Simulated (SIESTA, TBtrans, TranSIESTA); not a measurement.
**Transport through graphene, current along armchair, 3 cells wide; a Co atom over a ring**

How does graphene, current along armchair, 3 cells wide; a Co atom over a ring carry current as the voltage rises? The current runs along the third cell vector; the first and last atoms are layers of the leads.

Main program and level: SIESTA 5.4.2, TranSIESTA 5.4.2 and TBtrans 5.4.2; PBE, numerical atomic orbitals (SZ), PseudoDojo norm-conserving files converted to PSML; Green functions with half-infinite leads, in the first sound run; inputs show where later runs differ.

This is a report of a sequence of runs, with most program output left out.

## Step 1: The structure

The cell holds 97 atoms: 96 C and 1 Co. Cell: a = 7.380 Å, b = 12.000 Å, c = 34.087 Å, α = 90.0°, β = 90.0°, γ = 90.0°. Regions: left electrode layer, 24 atoms (24 C); scattering region, 49 atoms (48 C and 1 Co); right electrode layer, 24 atoms (24 C). Vacuum lies along b. The structure's axis is c.

## Step 2: Bulk run of the lead

First the electrode alone: a periodic run of one principal layer, saved for the self-energies. Its Fermi level is the reference for all that follows.

The input, ELEC.fdf:

```
SystemLabel ELEC
NumberOfAtoms 24
NumberOfSpecies 2
%block ChemicalSpeciesLabel
  1 6 C
  2 27 Co
%endblock ChemicalSpeciesLabel
LatticeConstant 1.0 Ang
%block LatticeVectors
  7.380000 0.000000 0.000000
  0.000000 12.000000 0.000000
  0.000000 0.000000 8.521690
%endblock LatticeVectors
AtomicCoordinatesFormat Ang
%block AtomicCoordinatesAndAtomicSpecies
  0.000000 6.000000 0.355141 1
  2.460000 6.000000 0.355141 1
  4.920000 6.000000 0.355141 1
  0.000000 6.000000 1.775281 1
  2.460000 6.000000 1.775281 1
  4.920000 6.000000 1.775281 1
  1.230000 6.000000 2.485564 1
  3.690000 6.000000 2.485564 1
  6.150000 6.000000 2.485564 1
  1.230000 6.000000 3.905704 1
  3.690000 6.000000 3.905704 1
  6.150000 6.000000 3.905704 1
  0.000000 6.000000 4.615986 1
  2.460000 6.000000 4.615986 1
  4.920000 6.000000 4.615986 1
  0.000000 6.000000 6.036126 1
  2.460000 6.000000 6.036126 1
  4.920000 6.000000 6.036126 1
  1.230000 6.000000 6.746409 1
  3.690000 6.000000 6.746409 1
  6.150000 6.000000 6.746409 1
  1.230000 6.000000 8.166549 1
  3.690000 6.000000 8.166549 1
  6.150000 6.000000 8.166549 1
%endblock AtomicCoordinatesAndAtomicSpecies
%block DM.InitSpin
%endblock DM.InitSpin
XC.Functional GGA
XC.Authors PBE
PAO.BasisSize SZ
PAO.EnergyShift 0.01 Ry
PAO.SplitNorm 0.15
Mesh.Cutoff 300 Ry
ElectronicTemperature 300 K
Spin polarized
MaxSCFIterations 200
SCF.MustConverge true
SCF.DM.Tolerance 0.0001
SCF.H.Tolerance 0.001 eV
SCF.Mixer.Method Pulay
SCF.Mixer.Weight 0.05
SCF.Mixer.History 10
WriteMullikenPop 1
%block kgrid.MonkhorstPack
  10 0 0 0.0
  0 1 0 0.0
  0 0 12 0.0
%endblock kgrid.MonkhorstPack
Diag.ParallelOverK true
TS.HS.Save true
TS.DE.Save true
```

Started as:

```console
$ OMP_NUM_THREADS=1 mpirun -n 4 siesta ELEC.fdf > main.lead.out
```

Elapsed: 3.5 s, on 4 MPI ranks of Intel Xeon Platinum 8488C (Sapphire Rapids), shared host; peak memory 0.8 GiB.

Numbers from this step:

```
free energy                                    : -3892.1567 eV
Fermi energy                                   : -6.690 eV
orbitals                                       : 96
largest coupling past the next principal layer : 0 eV
```

SIESTA lists orbital radii in bohr. The longest on the lead's atoms, 5.44 bohr, is 2.88 Å, so two such orbitals overlap up to 5.75 Å; the nearest atoms of layers two apart are 9.31 Å apart. The projectors of the pseudopotentials let the Hamiltonian reach a little farther than the overlap.

A principal layer may touch only the next one. The stored Hamiltonian has no element past the next layer.

## Step 3: Self-consistent junction, 0 V

This step: PBE, numerical atomic orbitals (SZ), PseudoDojo norm-conserving files converted to PSML; open system by non-equilibrium Green functions (TranSIESTA 5.4.2).

Now the junction itself. A periodic cycle gives a start, then the density is found from Green functions with open boundaries, summed on a complex contour that starts below the deepest valence shell.

The input, DEV.fdf:

```
SystemLabel DEV
NumberOfAtoms 97
NumberOfSpecies 2
%block ChemicalSpeciesLabel
  1 6 C
  2 27 Co
%endblock ChemicalSpeciesLabel
LatticeConstant 1.0 Ang
%block LatticeVectors
  7.380000 0.000000 0.000000
  0.000000 12.000000 0.000000
  0.000000 0.000000 34.086760
%endblock LatticeVectors
AtomicCoordinatesFormat Ang
%block AtomicCoordinatesAndAtomicSpecies
  0.000000 6.000000 0.355141 1
  2.460000 6.000000 0.355141 1
  4.920000 6.000000 0.355141 1
  0.000000 6.000000 1.775281 1
  2.460000 6.000000 1.775281 1
  4.920000 6.000000 1.775281 1
  1.230000 6.000000 2.485564 1
  3.690000 6.000000 2.485564 1
  6.150000 6.000000 2.485564 1
  1.230000 6.000000 3.905704 1
  3.690000 6.000000 3.905704 1
  6.150000 6.000000 3.905704 1
  0.000000 6.000000 4.615986 1
  2.460000 6.000000 4.615986 1
  4.920000 6.000000 4.615986 1
  0.000000 6.000000 6.036126 1
  2.460000 6.000000 6.036126 1
  4.920000 6.000000 6.036126 1
  1.230000 6.000000 6.746409 1
  3.690000 6.000000 6.746409 1
  6.150000 6.000000 6.746409 1
  1.230000 6.000000 8.166549 1
  3.690000 6.000000 8.166549 1
  6.150000 6.000000 8.166549 1
  0.000000 6.000000 8.876831 1
  2.460000 6.000000 8.876831 1
  4.920000 6.000000 8.876831 1
  0.000000 6.000000 10.296971 1
  2.460000 6.000000 10.296971 1
  4.920000 6.000000 10.296971 1
[... 61 atom lines left out ...]
  1.230000 6.000000 32.311479 1
  3.690000 6.000000 32.311479 1
  6.150000 6.000000 32.311479 1
  1.230000 6.000000 33.731618 1
  3.690000 6.000000 33.731618 1
  6.150000 6.000000 33.731618 1
%endblock AtomicCoordinatesAndAtomicSpecies
%block DM.InitSpin
  45 0.50
  46 2.00
  56 0.50
  58 0.50
  60 0.50
%endblock DM.InitSpin
XC.Functional GGA
XC.Authors PBE
PAO.BasisSize SZ
PAO.EnergyShift 0.01 Ry
PAO.SplitNorm 0.15
Mesh.Cutoff 300 Ry
ElectronicTemperature 300 K
Spin polarized
MaxSCFIterations 200
SCF.MustConverge true
SCF.DM.Tolerance 0.002
SCF.H.Tolerance 0.03 eV
TS.SCF.DM.Tolerance 0.0001
TS.SCF.H.Tolerance 2.205e-04 Ry
SCF.Mixer.Method Pulay
SCF.Mixer.Weight 0.05
SCF.Mixer.History 10
WriteMullikenPop 1
%block kgrid.MonkhorstPack
  10 0 0 0.0
  0 1 0 0.0
  0 0 2 0.0
%endblock kgrid.MonkhorstPack
%block TS.Elecs
  Left
  Right
%endblock TS.Elecs
%block TS.Elec.Left
  HS ELEC.TSHS
  DM-init bulk
  chemical-potential Left
  semi-inf-direction -A3
  electrode-position 1
  bulk true
  Eta 0.0001 eV
  Out-of-core true
  tbt.Out-of-core false
%endblock TS.Elec.Left
%block TS.Elec.Right
  HS ELEC.TSHS
  DM-init bulk
  chemical-potential Right
  semi-inf-direction +A3
  electrode-position end -1
  bulk true
  Eta 0.0001 eV
  Out-of-core true
  tbt.Out-of-core false
%endblock TS.Elec.Right
%block TS.ChemPots
  Left
  Right
%endblock TS.ChemPots
%block TS.ChemPot.Left
  mu V/2
  contour.eq
    begin
      C-Left
      T-Left
    end
%endblock TS.ChemPot.Left
%block TS.Contour.C-Left
  part circle
  from -120.0 eV + V/2 to -10 kT + V/2
  points 40
  method g-legendre
%endblock TS.Contour.C-Left
%block TS.Contour.T-Left
  part tail
  from prev to inf
  points 10
  method g-fermi
%endblock TS.Contour.T-Left
%block TS.ChemPot.Right
  mu -V/2
  contour.eq
    begin
      C-Right
      T-Right
    end
%endblock TS.ChemPot.Right
%block TS.Contour.C-Right
  part circle
  from -120.0 eV - V/2 to -10 kT - V/2
  points 40
  method g-legendre
%endblock TS.Contour.C-Right
%block TS.Contour.T-Right
  part tail
  from prev to inf
  points 10
  method g-fermi
%endblock TS.Contour.T-Right
TS.Elecs.Neglect.Principal true
TS.Contours.Eq.Pole 2.5 eV
%block TS.Contours.nEq
  neq
%endblock TS.Contours.nEq
%block TS.Contour.nEq.neq
  part line
  from -|V|/2 - 5 kT to |V|/2 + 5 kT
  delta 0.02 eV
  method mid-rule
%endblock TS.Contour.nEq.neq
SaveElectrostaticPotential true
DM.UseSaveDM true
SolutionMethod transiesta
TS.Voltage 0 eV
TS.SCF.dQ.Converge false
TS.Contours.nEq.Eta 0.005 eV
```

Started as:

```console
$ OMP_NUM_THREADS=1 mpirun -n 4 siesta DEV.fdf > main.scf0.out
```

It took 2 min on 4 MPI ranks; peak memory 1.4 GiB.

This step gave:

```
orbitals                         : 394
excess charge of the open region : -0.0269 e
```

Mulliken moment by element, in μB:

| element | atoms | mean | spread (r.m.s.) | least | largest |
| --- | --- | --- | --- | --- | --- |
| C | 96 | 0.00 | 0.00 | -0.01 | 0.00 |
| Co | 1 | 1.85 | 0.00 | 1.85 | 1.85 |

The atoms farthest from the mean of their element:

| atom | x, y, z (Å) | Mulliken moment (μB) |
| --- | --- | --- |
| C49 | 6.15, 6.00, 16.69 | -0.01 |
| C44 | 3.69, 6.00, 15.27 | -0.01 |
| C48 | 3.69, 6.00, 16.69 | -0.01 |
| C45 | 6.15, 6.00, 15.27 | -0.01 |
| C52 | 4.92, 6.00, 17.40 | -0.01 |
| C59 | 1.23, 6.00, 20.95 | -0.01 |
| C42 | 4.92, 6.00, 14.56 | -0.01 |
| C31 | 1.23, 6.00, 11.01 | -0.01 |

The open region is not held to a fixed charge; it ends 0.027 electron under neutrality, which is small. The largest force on an atom between the electrode layers and over 3 Å from them is 2.2 eV/Å, so this geometry lies well off its minimum at this level.

## Step 4: T(E) at 0 V

This step: PBE, numerical atomic orbitals (SZ), PseudoDojo norm-conserving files converted to PSML; open system by non-equilibrium Green functions (TBtrans 5.4.2).

T(E) comes from the Green function of the saved Hamiltonian with both leads attached, energy by energy.

The input, TBT.fdf:

```
TS.Voltage 0 eV
%block TBT.k
  42 0 0 0.0
  0 1 0 0.0
  0 0 1 0.0
%endblock TBT.k
%block TBT.Contour.line
  from -1.515 eV to 1.515 eV
  delta 0.03 eV
  method mid-rule
%endblock TBT.Contour.line
TBT.T.Bulk true
TBT.DOS.Gf true
TBT.T.Eig 0
TBT.Elecs.Eta 0.0001 eV
%include DEV.fdf
```

Started as:

```console
$ OMP_NUM_THREADS=1 mpirun -n 4 tbtrans TBT.fdf > main.tbt0.out
```

The job ended after 54 s (4 MPI ranks; peak memory 0.2 GiB).

Each spin; set to 0 where a lead has no channel. The transmission by energy, zero at the Fermi level:

| energy (eV) | up | down |
| --- | --- | --- |
| -1.500 | 0.882 | 0.212 |
| -1.410 | 0.779 | 0.170 |
| -1.290 | 0.660 | 0.125 |
| -1.200 | 0.583 | 0.182 |
| -1.110 | 0.516 | 0.135 |
| -0.990 | 0.440 | 0.0439 |
| -0.900 | 0.391 | 0.0388 |
| -0.810 | 0.347 | 0.0371 |
| -0.690 | 0.295 | 0.0375 |
| -0.600 | 0.259 | 0.0374 |
| -0.510 | 0.224 | 0.0360 |
| -0.390 | 0.179 | 0.0320 |
| -0.300 | 0.143 | 0.0269 |
| -0.210 | 0.103 | 0.0196 |
| -0.090 | 0.0471 | 0.0139 |
| 0.000 | 0 | 0 |
| 0.090 | 0.0472 | 0.00652 |
| 0.210 | 0.130 | 0.0191 |
| 0.300 | 0.213 | 0.0361 |
| 0.390 | 0.303 | 0.0590 |
| 0.510 | 0.399 | 0.124 |
| 0.600 | 0.460 | 0.257 |
| 0.690 | 0.522 | 0.401 |
| 0.810 | 0.622 | 0.570 |
| 0.900 | 0.707 | 0.666 |
| 0.990 | 0.797 | 0.757 |
| 1.110 | 0.937 | 0.885 |
| 1.200 | 1.01 | 0.989 |
| 1.290 | 1.11 | 1.11 |
| 1.410 | 1.24 | 1.23 |
| 1.500 | 1.25 | 1.27 |

Mulliken DOS an atom, spin up over height of the atomic layer and energy from the Fermi level.

log10 of the mean of each cell in states/eV. Values, 12 rows by 16 columns:
```
-1.1 -1.0 -1.2 -1.0 -1.1 -1.0 -0.8 -0.8 -0.9 -1.0 -0.8 -0.7 -0.7 -0.7 -1.0 -1.0
-1.5 -1.5 -1.6 -1.6 -1.6 -1.7 -1.5 -1.5 -1.7 -1.6 -1.7 -1.6 -1.6 -1.6 -1.5 -1.5
-1.7 -1.7 -1.7 -1.8 -1.7 -1.8 -1.6 -1.6 -1.8 -1.7 -1.8 -1.7 -1.8 -1.7 -1.7 -1.6
-0.9 -1.0 -0.4 -0.4  0.0 -0.1  0.1  0.2 -0.1  0.0 -0.3 -0.3 -0.7 -0.8 -1.3 -1.2
-2.0 -2.1 -2.1 -2.1 -2.1 -2.1 -1.9 -1.9 -2.1 -2.1 -2.1 -2.1 -2.1 -2.1 -2.1 -2.0
-1.5 -2.1 -1.5 -1.9 -1.5 -1.8 -1.4 -1.4 -1.7 -1.6 -1.8 -1.5 -1.9 -1.5 -2.1 -1.5
-2.7 -2.7 -2.7 -2.7 -2.7 -2.7 -2.5 -2.4 -2.7 -2.7 -2.7 -2.7 -2.7 -2.7 -2.7 -2.7
-2.2 -2.2 -2.3 -2.3 -2.3 -2.3 -2.0 -2.0 -2.3 -2.3 -2.3 -2.3 -2.3 -2.3 -2.2 -2.2
-2.0 -2.0 -2.0 -2.1 -2.1 -2.1 -1.8 -1.7 -2.1 -2.1 -2.1 -2.1 -2.0 -2.0 -1.9 -1.9
-1.8 -1.8 -1.8 -1.9 -1.9 -2.0 -1.5 -1.4 -2.0 -1.9 -1.9 -1.9 -1.8 -1.8 -1.7 -1.7
-1.6 -1.6 -1.7 -1.7 -1.8 -1.8 -1.2 -1.2 -1.8 -1.8 -1.8 -1.7 -1.7 -1.6 -1.6 -1.6
-1.5 -1.5 -1.5 -1.6 -1.6 -1.6 -0.9 -0.9 -1.6 -1.6 -1.6 -1.6 -1.5 -1.5 -1.4 -1.4
```
Columns: height of the atomic layer (Å) from 8.88 to 25.2 (not evenly spaced); rows upwards: energy from the Fermi level (eV) from -1.5 to 1.5.

Mulliken DOS an atom, spin down over height of the atomic layer and energy from the Fermi level.

log10 of the mean of each cell in states/eV. Values, 12 rows by 16 columns:
```
-1.3 -1.3 -1.5 -1.4 -1.4 -1.4 -0.9 -0.9 -1.4 -1.4 -1.4 -1.5 -1.3 -1.4 -1.3 -1.3
-1.5 -1.6 -1.6 -1.6 -1.6 -1.6 -1.0 -0.9 -1.6 -1.5 -1.6 -1.6 -1.6 -1.6 -1.5 -1.5
-1.6 -1.7 -1.7 -1.7 -1.7 -1.7 -0.8 -0.8 -1.7 -1.7 -1.8 -1.7 -1.8 -1.7 -1.7 -1.7
-1.5 -1.6 -1.5 -1.5 -1.6 -1.5 -0.4 -0.3 -1.5 -1.6 -1.5 -1.5 -1.5 -1.5 -1.6 -1.5
-2.0 -2.0 -2.1 -2.0 -2.1 -2.1 -0.8 -0.7 -2.2 -2.1 -2.0 -2.1 -2.0 -2.1 -2.0 -2.0
-2.5 -2.5 -2.5 -2.5 -2.4 -2.4 -1.1 -1.0 -2.4 -2.3 -2.4 -2.4 -2.5 -2.5 -2.5 -2.4
-1.7 -1.4 -1.6 -1.4 -1.5 -1.3 -0.2 -0.1 -1.2 -1.1 -1.1 -1.1 -1.2 -1.2 -1.2 -1.3
-2.2 -2.2 -2.3 -2.3 -2.3 -2.4 -1.5 -1.3 -2.4 -2.3 -2.3 -2.3 -2.3 -2.3 -2.2 -2.2
-2.0 -1.9 -2.0 -2.0 -2.0 -2.1 -1.2 -1.1 -2.2 -2.1 -2.1 -2.1 -2.0 -2.0 -1.9 -1.9
-1.7 -1.7 -1.7 -1.8 -1.7 -1.8 -0.8 -0.7 -1.9 -1.8 -1.8 -1.8 -1.8 -1.8 -1.7 -1.7
-1.6 -1.5 -1.5 -1.5 -1.3 -1.3  0.1  0.2 -1.3 -1.3 -1.4 -1.5 -1.6 -1.6 -1.5 -1.6
-1.6 -1.6 -1.7 -1.7 -1.7 -1.7 -0.6 -0.5 -1.7 -1.7 -1.7 -1.8 -1.7 -1.7 -1.5 -1.5
```
Columns: height of the atomic layer (Å) from 8.88 to 25.2 (not evenly spaced); rows upwards: energy from the Fermi level (eV) from -1.5 to 1.5.

Each spin. Open channels of the lead, up = down against energy, zero at the Fermi level:

| energy (eV) | open channels of the lead, up = down |
| --- | --- |
| -1.500 | 1.43 |
| -1.410 | 1.29 |
| -1.290 | 1.19 |
| -1.200 | 1.05 |
| -1.110 | 0.999 |
| -0.990 | 0.904 |
| -0.900 | 0.809 |
| -0.810 | 0.714 |
| -0.690 | 0.571 |
| -0.600 | 0.524 |
| -0.510 | 0.428 |
| -0.390 | 0.333 |
| -0.300 | 0.238 |
| -0.210 | 0.143 |
| -0.090 | 0.0476 |
| 0.000 | 4.4e-4 |
| 0.090 | 0.0476 |
| 0.210 | 0.143 |
| 0.300 | 0.238 |
| 0.390 | 0.333 |
| 0.510 | 0.428 |
| 0.600 | 0.524 |
| 0.690 | 0.571 |
| 0.810 | 0.714 |
| 0.900 | 0.809 |
| 0.990 | 0.904 |
| 1.110 | 0.999 |
| 1.200 | 1.09 |
| 1.290 | 1.19 |
| 1.410 | 1.33 |
| 1.500 | 1.38 |

The leads' Fermi level lies at the Dirac point, where hardly a channel is open and T hangs on the transverse mesh, so it is read away from that point, where few mesh points still carry it. At -0.18 eV T is 0.0561 of 0.143 channels. At +0.18 eV T is 0.0711 of 0.143 channels.

## Step 5: Self-consistent junction under bias, case first run, bias 0.2 V

This step: PBE, numerical atomic orbitals (SZ), PseudoDojo norm-conserving files converted to PSML; open system by non-equilibrium Green functions (TranSIESTA 5.4.2).

The lower lead's level is set to +0.1 eV and the upper one's to -0.1 eV. The run starts from the density of the voltage before, since a large jump in bias often fails to converge.

DEV.fdf, as its differences from that of step 3:

```diff
@@ -68,3 +68,3 @@
 Spin polarized
-MaxSCFIterations 200
+MaxSCFIterations 120
 SCF.MustConverge true
@@ -73,6 +73,6 @@
 TS.SCF.DM.Tolerance 0.0001
-TS.SCF.H.Tolerance 2.205e-04 Ry
+TS.SCF.H.Tolerance 3.675e-04 Ry
 SCF.Mixer.Method Pulay
 SCF.Mixer.Weight 0.05
-SCF.Mixer.History 10
+SCF.Mixer.History 4
 WriteMullikenPop 1
@@ -167,3 +167,3 @@
 SolutionMethod transiesta
-TS.Voltage 0 eV
+TS.Voltage 0.2 eV
 TS.SCF.dQ.Converge false
```

Started as:

```console
$ OMP_NUM_THREADS=1 mpirun -n 4 siesta DEV.fdf > main.scf0.2.out
```

Elapsed: 94 s, on 4 MPI ranks; peak memory 1.4 GiB.

This step gave:

| Item | Value |
| --- | --- |
| excess charge of the open region | -0.026 e |

Electrostatic, mean over the points within 1.5 Å of the atoms' projections. Potential energy less that at 0 V, bias 0.2 V against z:

| z (Å) | potential energy less that at 0 V, bias 0.2 V (eV) |
| --- | --- |
| 0 | 0.0999 |
| 1 | 0.0990 |
| 2 | 0.0982 |
| 3 | 0.0974 |
| 4 | 0.0968 |
| 5 | 0.0964 |
| 6 | 0.0964 |
| 7 | 0.0969 |
| 8 | 0.0980 |
| 9 | 0.0991 |
| 10 | 0.0985 |
| 11 | 0.0992 |
| 12 | 0.0947 |
| 13 | 0.0933 |
| 14 | 0.0786 |
| 15 | 0.0623 |
| 16 | 0.0188 |
| 17 | -0.0124 |
| 18 | -0.0386 |
| 19 | -0.0585 |
| 20 | -0.0669 |
| 21 | -0.0760 |
| 22 | -0.0801 |
| 23 | -0.0844 |
| 24 | -0.0879 |
| 25 | -0.0926 |
| 26 | -0.0956 |
| 27 | -0.0954 |
| 28 | -0.0952 |
| 29 | -0.0957 |
| 30 | -0.0964 |
| 31 | -0.0974 |
| 32 | -0.0985 |
| 33 | -0.0995 |

Mulliken moment by element, in μB:

| element | atoms | mean | spread (r.m.s.) | least | largest |
| --- | --- | --- | --- | --- | --- |
| C | 96 | 0.00 | 0.00 | -0.02 | 0.01 |
| Co | 1 | 1.85 | 0.00 | 1.85 | 1.85 |

The atoms farthest from the mean of their element:

| atom | x, y, z (Å) | Mulliken moment (μB) |
| --- | --- | --- |
| C44 | 3.69, 6.00, 15.27 | -0.02 |
| C45 | 6.15, 6.00, 15.27 | -0.02 |
| C48 | 3.69, 6.00, 16.69 | -0.01 |
| C39 | 4.92, 6.00, 13.14 | -0.01 |
| C49 | 6.15, 6.00, 16.69 | -0.01 |
| C31 | 1.23, 6.00, 11.01 | -0.01 |
| C41 | 2.46, 6.00, 14.56 | -0.01 |
| C52 | 4.92, 6.00, 17.40 | -0.01 |

The open region is not held to a fixed charge; it ends 0.026 electron under neutrality, which is small.

## Step 6: Transmission and current under bias, case first run, bias 0.2 V

This step: PBE, numerical atomic orbitals (SZ), PseudoDojo norm-conserving files converted to PSML; open system by non-equilibrium Green functions (TBtrans 5.4.2).

The transmission is formed anew from the Hamiltonian under bias, and the current is its integral weighted by the difference of the leads' Fermi functions.

TBT.fdf, as its differences from that of step 4:

```diff
@@ -1,2 +1,2 @@
-TS.Voltage 0 eV
+TS.Voltage 0.2 eV
 %block TBT.k
```

Started as:

```console
$ OMP_NUM_THREADS=1 mpirun -n 4 tbtrans TBT.fdf > main.tbt0.2.out
```

Run time: 54 s. Hardware: 4 MPI ranks; peak memory 0.2 GiB.

Numbers from this step:

```
transmission of spin up   : 0.04724
transmission of spin down : 0.007859
current                   : 4.31e-7 A, both spins
```

Each spin; bias 0.2 V. Table of transmission by energy, zero at the mean Fermi level:

| energy (eV) | up | down |
| --- | --- | --- |
| -1.500 | 0.897 | 0.227 |
| -1.410 | 0.792 | 0.183 |
| -1.290 | 0.668 | 0.132 |
| -1.200 | 0.589 | 0.122 |
| -1.110 | 0.520 | 0.0887 |
| -0.990 | 0.440 | 0.0472 |
| -0.900 | 0.389 | 0.0377 |
| -0.810 | 0.343 | 0.0339 |
| -0.690 | 0.288 | 0.0332 |
| -0.600 | 0.250 | 0.0328 |
| -0.510 | 0.211 | 0.0311 |
| -0.390 | 0.161 | 0.0268 |
| -0.300 | 0.113 | 0.0199 |
| -0.210 | 0.0562 | 0.0110 |
| -0.090 | 0.0474 | 0.00850 |
| 0.000 | 0.0472 | 0.00786 |
| 0.090 | 0.0468 | 0.00767 |
| 0.210 | 0.0602 | 0.00725 |
| 0.300 | 0.135 | 0.0165 |
| 0.390 | 0.222 | 0.0316 |
| 0.510 | 0.316 | 0.0752 |
| 0.600 | 0.399 | 0.176 |
| 0.690 | 0.465 | 0.317 |
| 0.810 | 0.555 | 0.493 |
| 0.900 | 0.643 | 0.600 |
| 0.990 | 0.736 | 0.706 |
| 1.110 | 0.853 | 0.830 |
| 1.200 | 0.917 | 0.906 |
| 1.290 | 1.01 | 0.997 |
| 1.410 | 1.14 | 1.13 |
| 1.500 | 1.20 | 1.22 |

The current is 0.431 μA for both spins, so I/V is 0.0278 G0. TBtrans prints each spin apart. By hand: Landauer's sum over the window from -0.1 to 0.1 eV: T (mean of the spins) at five even points is 0.0286, 0.0277, 0.0276, 0.0277, 0.0271, Simpson's rule gives a mean of 0.0277, and I ≈ 77.48 µS × 0.0277 × 0.2 V = 0.429 μA, with sharp Fermi edges.

## Step 7: Self-consistent junction under bias, case first run, bias 0.4 V

This step: PBE, numerical atomic orbitals (SZ), PseudoDojo norm-conserving files converted to PSML; open system by non-equilibrium Green functions (TranSIESTA 5.4.2).

The bias moves on to 0.4 V from the last converged density.

DEV.fdf, as its differences from that of step 5:

```diff
@@ -167,3 +167,3 @@
 SolutionMethod transiesta
-TS.Voltage 0.2 eV
+TS.Voltage 0.4 eV
 TS.SCF.dQ.Converge false
```

Started as:

```console
$ OMP_NUM_THREADS=1 mpirun -n 4 siesta DEV.fdf > main.scf0.4.out
```

The job ended after 2.4 min (4 MPI ranks; peak memory 1.4 GiB).

Electrostatic, mean over the points within 1.5 Å of the atoms' projections. Table of potential energy less that at 0 V, bias 0.4 V by z:

z (Å), potential energy less that at 0 V, bias 0.4 V (eV) and a bar from the least value:
```
        0      0.200 ##############################
        1      0.197 ##############################
        2      0.195 ##############################
        3      0.193 #############################
        4      0.191 #############################
        5      0.191 #############################
        6      0.191 #############################
        7      0.193 #############################
        8      0.196 ##############################
        9      0.198 ##############################
       10      0.199 ##############################
       11      0.201 ##############################
       12      0.196 ##############################
       13      0.195 ##############################
       14      0.175 ############################
       15      0.154 ##########################
       16      0.090 ######################
       17      0.046 ##################
       18      0.002 ###############
       19     -0.032 ############
       20     -0.052 ###########
       21     -0.074 #########
       22     -0.091 ########
       23     -0.110 #######
       24     -0.131 #####
       25     -0.161 ###
       26     -0.180 #
       27     -0.181 #
       28     -0.181 #
       29     -0.184 #
       30     -0.187 #
       31     -0.191 #
       32     -0.194 
       33     -0.198
```

The open region is not held to a fixed charge; it ends 0.020 electron under neutrality, which is small.

(Continued in part 2 of 3.)

[Logs are printed without paths, hosts, clocks, repeated set-up lines and the standing remarks that a program may print on its own settings, such as how far it seeks lower states.]

[Hosts, paths, dates, database ids (printed as entryN), source tags and the programs' standing remarks are cut or masked in the printed files.]
